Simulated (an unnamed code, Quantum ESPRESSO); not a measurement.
**NaLaTe2 (invented, started as CuAu-ordered zincblende): band edges in two programs**

How far can the band-edge numbers of NaLaTe2 (invented, started as CuAu-ordered zincblende) be trusted? Compute them twice, with different programs.

Calculated with Quantum ESPRESSO 7.5 and the unnamed code; DFT PBEsol, scalar-relativistic, plane waves, GBRV ultrasoft pseudopotentials, in the first sound run; inputs show where later runs differ.

## 1. Set-up

It takes space group P-4m2 (No. 115, tetragonal). Conventional cell: a = 4.991 Å, b = 4.991 Å, c = 7.228 Å, α = 90.00°, β = 90.00°, γ = 90.00°. Na has 4 Te at 3.10 Å nearest. Nearest to La lie 4 Te at 3.07 Å. Te has 2 La at 3.07 Å and 2 Na at 3.10 Å nearest. Farther neighbours and most contacts between anions are not listed.

## 2. Ground state, Quantum ESPRESSO

The self-consistent density of the unstrained cell, on which its band runs build.

File scf.in:

```
 &control
    calculation='scf',
    prefix='x',
    outdir='./tmp',
    pseudo_dir='./pseudo',
    tprnfor=.true.,
    tstress=.true.,
 /
 &system
    ibrav=0,
    nat=4,
    ntyp=3,
    ecutwfc=45.0,
    ecutrho=270.0,
    occupations='fixed',
    nbnd=18,
 /
 &electrons
    conv_thr=1.0d-12,
    mixing_beta=0.7,
    electron_maxstep=100,
 /
ATOMIC_SPECIES
 Na     22.9898  Na.upf
 La    138.9055  La.upf
 Te    127.6000  Te.upf
CELL_PARAMETERS angstrom
     4.990929719    0.000000000    0.000000000
     0.000000000    4.990929719    0.000000000
     0.000000000    0.000000000    7.228454921
ATOMIC_POSITIONS crystal
 Na     0.000000000   0.000000000   0.000000000
 La     0.500000000   0.500000000   0.500000000
 Te     0.000000000   0.500000000   0.253769319
 Te     0.500000000   0.000000000   0.746230681
K_POINTS automatic
 6 6 4 0 0 0
```

Started as:

```
OMP_NUM_THREADS=1 mpirun -n 4 pw.x -nk 4 -in scf.in > scf.out
```

What it wrote:

```text
Program PWSCF v.7.5

     This program is part of the open-source Quantum ESPRESSO suite
     for quantum simulation of materials; please cite
         "P. Giannozzi et al., J. Phys.:Condens. Matter 21 395502 (2009);
         "P. Giannozzi et al., J. Phys.:Condens. Matter 29 465901 (2017);
         "P. Giannozzi et al., J. Chem. Phys. 152 154105 (2020);
     in publications or presentations arising from this work. More details at

     Message from routine setup:
     using ibrav=0 with symmetry is DISCOURAGED, use correct ibrav instead

     G-vector sticks info
     --------------------
     sticks:   dense  smooth     PW     G-vecs:    dense   smooth      PW
     Sum        1901    1281    373                91059    49603    7731

     Using Slab Decomposition

     bravais-lattice index     =            0
     lattice parameter (alat)  =       9.4315  a.u.
     unit-cell volume          =    1215.0803 (a.u.)^3
     number of atoms/cell      =            4
     number of atomic types    =            3
     number of electrons       =        32.00
     number of Kohn-Sham states=           18
     kinetic-energy cutoff     =      45.0000  Ry
     charge density cutoff     =     270.0000  Ry
     scf convergence threshold =      1.0E-12
     mixing beta               =       0.7000
     number of iterations used =            8  plain     mixing
     Exchange-correlation= SLA  PW   PSX  PSC
                           (   1   4  10   8   0   0   0)

     celldm(1)=   9.431490  celldm(2)=   0.000000  celldm(3)=   0.000000
     celldm(4)=   0.000000  celldm(5)=   0.000000  celldm(6)=   0.000000

     crystal axes: (cart. coord. in units of alat)
               a(1) = (   1.000000   0.000000   0.000000 )
               a(2) = (   0.000000   1.000000   0.000000 )
               a(3) = (   0.000000   0.000000   1.448318 )

     reciprocal axes: (cart. coord. in units 2 pi/alat)
               b(1) = (  1.000000  0.000000  0.000000 )
               b(2) = (  0.000000  1.000000  0.000000 )
               b(3) = (  0.000000  0.000000  0.690456 )

     PseudoPot. # 1 for Na read from file:
     ./pseudo/Na.upf
     Pseudo is Ultrasoft, Zval =  9.0
     Using radial grid of  819 points,  5 beta functions with:
                l(1) =   0
                l(2) =   0
                l(3) =   1
                l(4) =   1
                l(5) =   2
     Q(r) pseudized with  8 coefficients,  rinner =    1.250   1.250   1.250
                                                       1.250   1.250

     PseudoPot. # 2 for La read from file:
     ./pseudo/La.upf
     Pseudo is Ultrasoft + core correction, Zval = 11.0
     Using radial grid of  995 points,  8 beta functions with:
                l(1) =   0
                l(2) =   0
                l(3) =   1
                l(4) =   1
                l(5) =   2
                l(6) =   2
                l(7) =   3
                l(8) =   3
     Q(r) pseudized with  8 coefficients,  rinner =    1.700   1.700   1.700
                                                       1.700   1.700   1.700
                                                       1.700

     PseudoPot. # 3 for Te read from file:
     ./pseudo/Te.upf
     Pseudo is Ultrasoft + core correction, Zval =  6.0
     Using radial grid of  891 points,  5 beta functions with:
                l(1) =   0
                l(2) =   0
                l(3) =   1
                l(4) =   1
                l(5) =   2
     Q(r) pseudized with  6 coefficients,  rinner =    1.800   1.800   1.800
                                                       1.800   1.800

     atomic species   valence    mass     pseudopotential
     Na                9.00    22.98980     Na( 1.00)
     La               11.00   138.90550     La( 1.00)
     Te                6.00   127.60000     Te( 1.00)

      8 Sym. Ops. (no inversion) found

   Cartesian axes

     site n.     atom                  positions (alat units)
         1        Na     tau(   1) = (   0.0000000   0.0000000   0.0000000  )
         2        La     tau(   2) = (   0.5000000   0.5000000   0.7241592  )
         3        Te     tau(   3) = (   0.0000000   0.5000000   0.3675388  )
         4        Te     tau(   4) = (   0.5000000   0.0000000   1.0807796  )

     number of k points=    30
                       cart. coord. in units 2pi/alat
        k(    1) = (   0.0000000   0.0000000   0.0000000), wk =   0.0138889
        k(    2) = (   0.0000000   0.0000000   0.1726140), wk =   0.0277778
        k(    3) = (   0.0000000   0.0000000  -0.3452280), wk =   0.0138889
        k(    4) = (   0.0000000   0.1666667   0.0000000), wk =   0.0555556
        k(    5) = (   0.0000000   0.1666667   0.1726140), wk =   0.1111111
        k(    6) = (   0.0000000   0.1666667  -0.3452280), wk =   0.0555556
        k(    7) = (   0.0000000   0.3333333   0.0000000), wk =   0.0555556
        k(    8) = (   0.0000000   0.3333333   0.1726140), wk =   0.1111111
        k(    9) = (   0.0000000   0.3333333  -0.3452280), wk =   0.0555556
        k(   10) = (   0.0000000  -0.5000000   0.0000000), wk =   0.0277778
        k(   11) = (   0.0000000  -0.5000000   0.1726140), wk =   0.0555556
        k(   12) = (   0.0000000  -0.5000000  -0.3452280), wk =   0.0277778
        k(   13) = (   0.1666667   0.1666667   0.0000000), wk =   0.0555556
        k(   14) = (   0.1666667   0.1666667   0.1726140), wk =   0.1111111
        k(   15) = (   0.1666667   0.1666667  -0.3452280), wk =   0.0555556
        k(   16) = (   0.1666667   0.3333333   0.0000000), wk =   0.1111111
[...]
k(   23) = (   0.3333333   0.3333333   0.1726140), wk =   0.1111111
        k(   24) = (   0.3333333   0.3333333  -0.3452280), wk =   0.0555556
        k(   25) = (   0.3333333  -0.5000000   0.0000000), wk =   0.0555556
        k(   26) = (   0.3333333  -0.5000000   0.1726140), wk =   0.1111111
        k(   27) = (   0.3333333  -0.5000000  -0.3452280), wk =   0.0555556
        k(   28) = (  -0.5000000  -0.5000000   0.0000000), wk =   0.0138889
        k(   29) = (  -0.5000000  -0.5000000   0.1726140), wk =   0.0277778
        k(   30) = (  -0.5000000  -0.5000000  -0.3452280), wk =   0.0138889

     Dense  grid:    91059 G-vectors     FFT dimensions: (  50,  50,  72)

     Smooth grid:    49603 G-vectors     FFT dimensions: (  45,  45,  60)

     Initial potential from superposition of free atoms

     starting charge      31.9638, renormalised to      32.0000

     negative rho (up, down):  7.601E-02 0.000E+00
     Starting wfcs are   33 randomized atomic wfcs

     per-process dynamical memory:    93.6 Mb

     Self-consistent Calculation

[...]
total energy              =    -250.52781527 Ry
     estimated scf accuracy    <          3.5E-10 Ry

     iteration # 15     ecut=    45.00 Ry     beta= 0.70
     Davidson diagonalization with overlap
     ethr =  4.75E-13,  avg # of iterations =  4.0

     negative rho (up, down):  5.522E-02 0.000E+00

     total energy              =    -250.52781527 Ry
     estimated scf accuracy    <          2.2E-11 Ry

     iteration # 16     ecut=    45.00 Ry     beta= 0.70
     Davidson diagonalization with overlap
     ethr =  1.00E-13,  avg # of iterations =  1.1

     negative rho (up, down):  5.522E-02 0.000E+00

     total energy              =    -250.52781527 Ry
     estimated scf accuracy    <          1.8E-11 Ry

     iteration # 17     ecut=    45.00 Ry     beta= 0.70
     Davidson diagonalization with overlap
     ethr =  1.00E-13,  avg # of iterations =  1.9

     negative rho (up, down):  5.522E-02 0.000E+00

     total energy              =    -250.52781527 Ry
     estimated scf accuracy    <          4.4E-12 Ry

     iteration # 18     ecut=    45.00 Ry     beta= 0.70
     Davidson diagonalization with overlap
     ethr =  1.00E-13,  avg # of iterations =  1.0

     negative rho (up, down):  5.522E-02 0.000E+00

     total energy              =    -250.52781527 Ry
     estimated scf accuracy    <          2.5E-12 Ry

     iteration # 19     ecut=    45.00 Ry     beta= 0.70
     Davidson diagonalization with overlap
     ethr =  1.00E-13,  avg # of iterations =  1.0

     negative rho (up, down):  5.522E-02 0.000E+00

     total energy              =    -250.52781527 Ry
     estimated scf accuracy    <          1.3E-12 Ry

     iteration # 20     ecut=    45.00 Ry     beta= 0.70
     Davidson diagonalization with overlap
     ethr =  1.00E-13,  avg # of iterations =  1.0

     negative rho (up, down):  5.522E-02 0.000E+00

     End of self-consistent calculation

          k = 0.0000 0.0000 0.0000 (  6169 PWs)   bands (ev):

   -48.1524 -29.6344 -20.2434 -20.2434 -20.2368 -13.3938 -13.2755 -13.2755
    -6.8331  -6.4093   0.8042   1.5652   1.5652   1.6797   2.3755   2.3755
     4.7072   5.3215

          k = 0.0000 0.0000 0.1726 (  6177 PWs)   bands (ev):

   -48.1524 -29.6344 -20.2434 -20.2434 -20.2368 -13.3944 -13.2755 -13.2755
    -6.7853  -6.4587   0.8523   1.5105   1.5105   1.5254   2.4558   2.4558
     4.8977   5.3219

          k = 0.0000 0.0000-0.3452 (  6214 PWs)   bands (ev):

   -48.1524 -29.6344 -20.2434 -20.2434 -20.2368 -13.3949 -13.2755 -13.2755
    -6.7145  -6.5309   0.9305   1.3501   1.4635   1.4635   2.5290   2.5290
     5.0592   5.3212

          k = 0.0000 0.1667 0.0000 (  6194 PWs)   bands (ev):

   -48.1524 -29.6338 -20.2437 -20.2434 -20.2367 -13.3908 -13.3014 -13.2743
    -6.7768  -6.4097   0.9290   1.4386   1.5925   1.7413   2.0490   2.3416
     4.9107   5.3157

          k = 0.0000 0.1667 0.1726 (  6186 PWs)   bands (ev):

   -48.1524 -29.6338 -20.2437 -20.2434 -20.2367 -13.3913 -13.3014 -13.2743
    -6.7347  -6.4525   0.9554   1.3056   1.5458   1.6911   2.1714   2.4050
     5.0312   5.2048

          k = 0.0000 0.1667-0.3452 (  6162 PWs)   bands (ev):

   -48.1524 -29.6338 -20.2437 -20.2434 -20.2367 -13.3918 -13.3013 -13.2743
    -6.6723  -6.5156   1.0014   1.1882   1.5049   1.6237   2.2815   2.4628
     5.1294   5.3151

          k = 0.0000 0.3333 0.0000 (  6192 PWs)   bands (ev):

   -48.1524 -29.6326 -20.2443 -20.2433 -20.2366 -13.3880 -13.3490 -13.2720
    -6.6482  -6.4282   1.0957   1.3785   1.4582   1.6504   1.9475   2.2703
     5.0718   5.2191

          k = 0.0000 0.3333 0.1726 (  6188 PWs)   bands (ev):

   -48.1524 -29.6326 -20.2443 -20.2433 -20.2366 -13.3883 -13.3490 -13.2720
    -6.6235  -6.4519   1.0457   1.1909   1.6242   1.6683   1.9861   2.2977
     5.1336   5.2124

          k = 0.0000 0.3333-0.3452 (  6182 PWs)   bands (ev):

[...]
5.1560   5.2268

          k = 0.0000-0.5000 0.0000 (  6180 PWs)   bands (ev):

[...]
5.1051   5.2354

          k = 0.0000-0.5000 0.1726 (  6204 PWs)   bands (ev):

[...]
5.1675   5.2292

          k = 0.0000-0.5000-0.3452 (  6216 PWs)   bands (ev):

[...]
5.2078   5.2413

          k = 0.1667 0.1667 0.0000 (  6192 PWs)   bands (ev):

[...]
4.9981   5.2274

          k = 0.1667 0.1667 0.1726 (  6178 PWs)   bands (ev):

[...]
5.0866   5.3109

          k = 0.1667 0.1667-0.3452 (  6170 PWs)   bands (ev):

[...]
k = 0.1667 0.3333 0.0000 (  6192 PWs)   bands (ev):

[...]
k = 0.1667 0.3333 0.1726 (  6196 PWs)   bands (ev):

[...]
k = 0.1667 0.3333-0.3452 (  6190 PWs)   bands (ev):

[...]
k = 0.1667-0.5000 0.0000 (  6194 PWs)   bands (ev):

[...]
k = 0.1667-0.5000 0.1726 (  6210 PWs)   bands (ev):

[...]
k = 0.1667-0.5000-0.3452 (  6224 PWs)   bands (ev):

[...]
k = 0.3333 0.3333 0.0000 (  6216 PWs)   bands (ev):

[...]
k = 0.3333 0.3333 0.1726 (  6214 PWs)   bands (ev):

[...]
4.9381   5.0666

          k = 0.3333 0.3333-0.3452 (  6192 PWs)   bands (ev):

[...]
5.0765   5.1716

          k = 0.3333-0.5000 0.0000 (  6228 PWs)   bands (ev):

[...]
4.8596   4.9594

          k = 0.3333-0.5000 0.1726 (  6200 PWs)   bands (ev):

[...]
4.9641   4.9868

          k = 0.3333-0.5000-0.3452 (  6188 PWs)   bands (ev):

   -48.1524 -29.6302 -20.2446 -20.2443 -20.2364 -13.3898 -13.3723 -13.3298
    -6.4346  -6.4183   1.1584   1.1762   1.5707   1.6668   1.9516   2.1271
     5.0370   5.0937

          k =-0.5000-0.5000 0.0000 (  6220 PWs)   bands (ev):

   -48.1524 -29.6296 -20.2446 -20.2446 -20.2363 -13.3884 -13.3884 -13.3349
    -6.3972  -6.3972   0.7991   0.8774   2.0374   2.0742   2.0742   2.0973
     4.8787   4.8787

          k =-0.5000-0.5000 0.1726 (  6200 PWs)   bands (ev):

   -48.1524 -29.6296 -20.2446 -20.2446 -20.2363 -13.3884 -13.3884 -13.3351
    -6.3984  -6.3984   0.9134   1.0019   1.8084   1.9437   2.0811   2.0811
     4.9223   4.9223

          k =-0.5000-0.5000-0.3452 (  6208 PWs)   bands (ev):

   -48.1524 -29.6296 -20.2446 -20.2446 -20.2363 -13.3883 -13.3883 -13.3353
    -6.3995  -6.3995   1.1154   1.1905   1.5049   1.7253   2.0881   2.0881
     4.9775   4.9779

     highest occupied, lowest unoccupied level (ev):     2.5290    4.7072

!    total energy              =    -250.52781527 Ry
     estimated scf accuracy    <          3.0E-13 Ry

     The total energy is the sum of the following terms:
     one-electron contribution =    -118.13442317 Ry
     hartree contribution      =      66.63487764 Ry
     xc contribution           =     -91.69030721 Ry
     ewald contribution        =    -107.33796253 Ry

     convergence has been achieved in  20 iterations

     negative rho (up, down):  5.522E-02 0.000E+00

     Forces acting on atoms (cartesian axes, Ry/au):

     atom    1 type  1   force =     0.00000000    0.00000000    0.00000000
     atom    2 type  2   force =     0.00000000    0.00000000    0.00000000
     atom    3 type  3   force =     0.00000000    0.00000000   -0.00000637
     atom    4 type  3   force =     0.00000000    0.00000000    0.00000637

     Total force =     0.000009     Total SCF correction =     0.000001

     Computing stress (Cartesian axis) and pressure

     negative rho (up, down):  5.522E-02 0.000E+00
          total   stress  (Ry/bohr**3)                   (kbar)     P=       -0.01
  -0.00000008   0.00000000   0.00000000           -0.01        0.00        0.00
   0.00000000  -0.00000008   0.00000000            0.00       -0.01        0.00
   0.00000000   0.00000000  -0.00000001            0.00        0.00       -0.00

     Writing all to output data dir ./tmp/x.save/ :
     XML data file, charge density, pseudopotentials, collected wavefunctions

   JOB DONE.
```

Wall time 47 s (4 MPI ranks of Arm Neoverse V2, shared host); peak memory 0.34 GiB.

This step gave:

```yaml
free_energy: -3408.6046 eV
energy_per_atom: -852.1511 eV
volume_per_atom: 45.01 Å³
pressure: -6.67e-4 GPa
gap_on_the_ground_state_mesh: 2.178 eV
```

At this level the gap is 2.18 eV on the k-mesh of the self-consistent run, which can miss the band edges.

[end of part 1 of 4]

[Launcher and loader lines and one remark on files are left out of these logs.]

[Logs are printed without paths, hosts, clocks, repeated set-up lines and the standing remarks that a program may print on its own settings, such as how far it seeks lower states.]

[Hosts, paths, dates, database ids (printed as entryN), source tags and the programs' standing remarks are cut or masked in the printed files.]
